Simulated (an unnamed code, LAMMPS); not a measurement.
# Molecular dynamics of glassy 66SiO2-15Li2O-9CaO-9BaO (mol %) (149 atoms), part 3 of 3

Wanted: a short trajectory of glassy 66SiO2-15Li2O-9CaO-9BaO (mol %) (149 atoms) with its pair distributions.

unnamed code; Kohn-Sham DFT, PBE, PAW (set soft_2), plane waves.

The cell: 35 Si, 16 Li, 5 Ca, 5 Ba and 88 O. The quench rate of 50 K/ps far exceeds what a furnace or splat quench reaches. The starting topology of bonds comes from the classical model. Sampling is at Γ alone, for a cell whose shortest periodic width is 13 Å. Spin–orbit coupling is left out.

So far, density (g/cm³): step 4 (structure statistics late in the run) 2.81.

## 5. Single point at the last frame (continued)

The levels nearest the highest filled one (over half full), pooled over k-points and spins:

| level less the highest filled one (eV) | occupation |
| --- | --- |
| -0.329 | 2 |
| -0.299 | 2 |
| -0.277 | 2 |
| -0.167 | 2 |
| -0.105 | 2 |
| 0 | 2 |
| 3.55 | 0 |
| 4.43 | 0 |
| 4.69 | 0 |
| 4.84 | 0 |
| 4.89 | 0 |
| 4.99 | 0 |

Electrostatic potential energy in the ac plane at fractional y = 0.023, with atoms of Si and Li and Ca and Ba and O within 0.2 Å of it. With pseudopotentials it is smooth inside the atoms' cores, unlike the true potential.

Ten even steps from '0' (-38 eV) to '9' (10 eV), each cell a mean:
```
78987678999998500599875213789999865
89999999999999877899872000589999876
99999999999999999999974112688658999
99999987799999999999998777897103899
99999930058889999999999999998536889
99999941157678999999975789999877789
89999998887678999999975557899888877
59999999998744799999973004799999832
57899999999400399999974226899999853
22479999999743799999997436999999984
00168998877899999999996002899999971
22456998534689999999998435999996565
88877998644688999999999999999985358
99999999877889999999999999988999899
88778999878999999999999999999999999
64234786114888999999999999999999998
31001585103656755799988889998448997
41001588777412521599887789994004998
74335789998545777899988889997336998
98888899999888999999999999985224799
99999999999999999999999999971000589
99998899999999999999999998774103667
99986568999999888999999999888778878
99974247999998622699988778999999988
```
Columns run along a (12.6 Å; values clipped at the 3rd and 97th percentile), rows up along c (12.6 Å). Atoms in or near the plane, at fractional coordinates: Si at (0.85, 0.13), Li at (0.15, 0.02), Ca at (0.68, 0.93), Ba at (0.07, 0.29), O at (0.25, 0.32), O at (0.37, 0.64), O at (0.85, 0.26), O at (0.22, 0.79), O at (0.69, 0.55).

ELF in the ac plane at fractional y = 0.023, with atoms of Si and Li and Ca and Ba and O within 0.2 Å of it. It is the smooth field of the valence electrons, not physical close to the nuclei.

Values, 13 rows by 16 columns, each cell a mean:
```
0.08 0.37 0.18 0.03 0.03 0.09 0.60 0.73 0.50 0.13 0.77 0.77 0.18 0.19 0.13 0.20
0.06 0.20 0.17 0.37 0.19 0.03 0.08 0.21 0.07 0.07 0.52 0.59 0.32 0.76 0.72 0.22
0.05 0.05 0.63 0.66 0.69 0.20 0.08 0.02 0.10 0.53 0.56 0.20 0.25 0.69 0.65 0.22
0.58 0.08 0.42 0.66 0.45 0.49 0.43 0.10 0.11 0.59 0.74 0.38 0.11 0.18 0.36 0.64
0.65 0.13 0.03 0.06 0.39 0.70 0.74 0.38 0.02 0.18 0.37 0.40 0.16 0.04 0.40 0.77
0.21 0.46 0.35 0.07 0.26 0.49 0.59 0.15 0.02 0.28 0.73 0.69 0.41 0.09 0.30 0.39
0.33 0.77 0.63 0.28 0.77 0.33 0.03 0.02 0.01 0.21 0.69 0.68 0.21 0.30 0.79 0.72
0.13 0.33 0.20 0.23 0.36 0.14 0.02 0.03 0.02 0.01 0.07 0.05 0.08 0.11 0.46 0.40
0.73 0.65 0.43 0.70 0.68 0.49 0.34 0.58 0.35 0.03 0.03 0.02 0.24 0.47 0.35 0.16
0.75 0.43 0.59 0.47 0.67 0.35 0.67 0.79 0.62 0.06 0.18 0.07 0.58 0.66 0.73 0.27
0.32 0.53 0.28 0.04 0.16 0.34 0.25 0.36 0.27 0.02 0.06 0.14 0.31 0.53 0.43 0.20
0.50 0.05 0.02 0.02 0.12 0.41 0.20 0.09 0.05 0.02 0.33 0.68 0.64 0.20 0.47 0.75
0.29 0.07 0.73 0.10 0.03 0.10 0.53 0.72 0.50 0.03 0.16 0.38 0.43 0.16 0.36 0.50
```
Columns run along a (12.6 Å), rows up along c (12.6 Å). Atoms in or near the plane, at fractional coordinates: Si at (0.85, 0.13), Li at (0.15, 0.02), Ca at (0.68, 0.93), Ba at (0.07, 0.29), O at (0.25, 0.32), O at (0.37, 0.64), O at (0.85, 0.26), O at (0.22, 0.79), O at (0.69, 0.55).

Mean Löwdin charges: Ba +1.88, Ca +1.77, Li +0.79, O -0.88, Si +1.66 e (they miss 1.4 % of the electrons, so they add up to more than the cell's charge).

The surroundings of Ca54, one of the 5 Ca atoms, nearest first, numbered as they follow in the input and with coordinates relative to it.

| atom | x | y | z | distance (Å) | bonds | Löwdin charge (e) | Fx | Fy | Fz (eV/Å) |
| --- | --- | --- | --- | --- | --- | --- | --- | --- | --- |
| Ca54 | 0.00 | 0.00 | 0.00 | 0.00 | 6 | 1.77 | 0.50 | 0.72 | -0.64 |
| O112 | -2.17 | 0.07 | 0.02 | 2.17 | 4 | -1.01 | 1.89 | -1.23 | -0.06 |
| O97 | -0.27 | -2.18 | -0.25 | 2.21 | 4 | -0.98 | 0.22 | -1.81 | 1.80 |
| O104 | 1.15 | 0.76 | 1.78 | 2.26 | 3 | -1.03 | -1.31 | -1.90 | 1.94 |
| O67 | -0.28 | 0.64 | -2.15 | 2.26 | 3 | -1.04 | 3.20 | 0.72 | -0.94 |
| O100 | -0.33 | -1.54 | 2.33 | 2.81 | 4 | -0.80 | -0.64 | 1.79 | 1.48 |
| O142 | 2.58 | -1.03 | -0.51 | 2.82 | 3 | -0.81 | 0.57 | 0.10 | -1.01 |
| Li43 | -2.20 | -1.92 | -0.19 | 2.93 | 4 | 0.75 | -0.22 | 1.00 | -0.99 |
| Si28 | 0.18 | -2.63 | 1.29 | 2.94 | 4 | 1.62 | 3.11 | -1.72 | -1.53 |
| Si15 | 0.45 | -0.19 | 3.09 | 3.13 | 4 | 1.67 | 2.15 | 1.24 | -2.25 |
| Si8 | 1.01 | 1.31 | -2.96 | 3.39 | 4 | 1.67 | -0.84 | -1.96 | 0.22 |
| Si3 | -3.20 | 0.97 | 0.75 | 3.43 | 4 | 1.55 | -1.97 | 2.36 | 2.38 |
| O79 | 1.93 | -2.69 | 1.38 | 3.59 | 2 | -0.79 | -0.55 | 0.44 | -0.41 |

The column of bonds counts only the pairs O-Si within 2.16 Å, O-Li within 2.58 Å, O-Ba within 3.58 Å, O-Ca within 2.83 Å; other neighbours, such as metal atoms beside each other in a compound, aren't counted, and periodic images can show an atom twice.

## 6. Results

```json
{"mean temperature, second half": "669.6 K", "temperature swing, second half": "33.21 K", "slope of the conserved energy against time, by least squares": "-0.1713 meV/atom/ps", "free energy per atom": "-768.2165 eV/atom", "pressure": "1.002 GPa", "r.m.s. force component": "1.261 eV/Å", "gap (highest filled to lowest empty level)": "3.554 eV", "wall time of the 2 DFT runs": "24 min"}
```

In words: Over the second half of 83 fs the temperature averages 670 K, falling from about 712 to 625 K (means over the first and last quarter of that half). The conserved energy stays within 0.17 meV/atom, peak to peak. The run spans 0.08 ps, too short for its means to be equilibrium values. 59 % of the oxygens bridge two formers (Si) and 41 % are non-bridging. The highest filled and lowest empty levels differ by 3.55 eV (at Γ alone); a semilocal functional tends to put such gaps too low. In a disordered cell it changes from sample to sample, and tail or defect levels can set it.

What to keep in mind: The pressure of a single frame lacks the kinetic term, about 0.69 GPa here.

Measured cost of this study's runs, whether or not they are used above (Ba5Li16Ca5Si35O88, 149 atoms), on shared hosts:

| program | run | level | k-mesh | cutoff | hardware | wall time |
| --- | --- | --- | --- | --- | --- | --- |
| unnamed code | dynamics of 83 steps | PBE | 1×1×1 | 420 eV | 4 threads of Arm Neoverse V2 | 24 min |
| unnamed code | SCF and DOS | PBE | 1×1×1 | 420 eV | 4 threads of Arm Neoverse V2 | 49 s |

[Logs are printed without paths, hosts, clocks, repeated set-up lines and the standing remarks that a program may print on its own settings, such as how far it seeks lower states.]

[Hosts, paths, dates, database ids (printed as entryN), source tags and the programs' standing remarks are cut or masked in the printed files.]
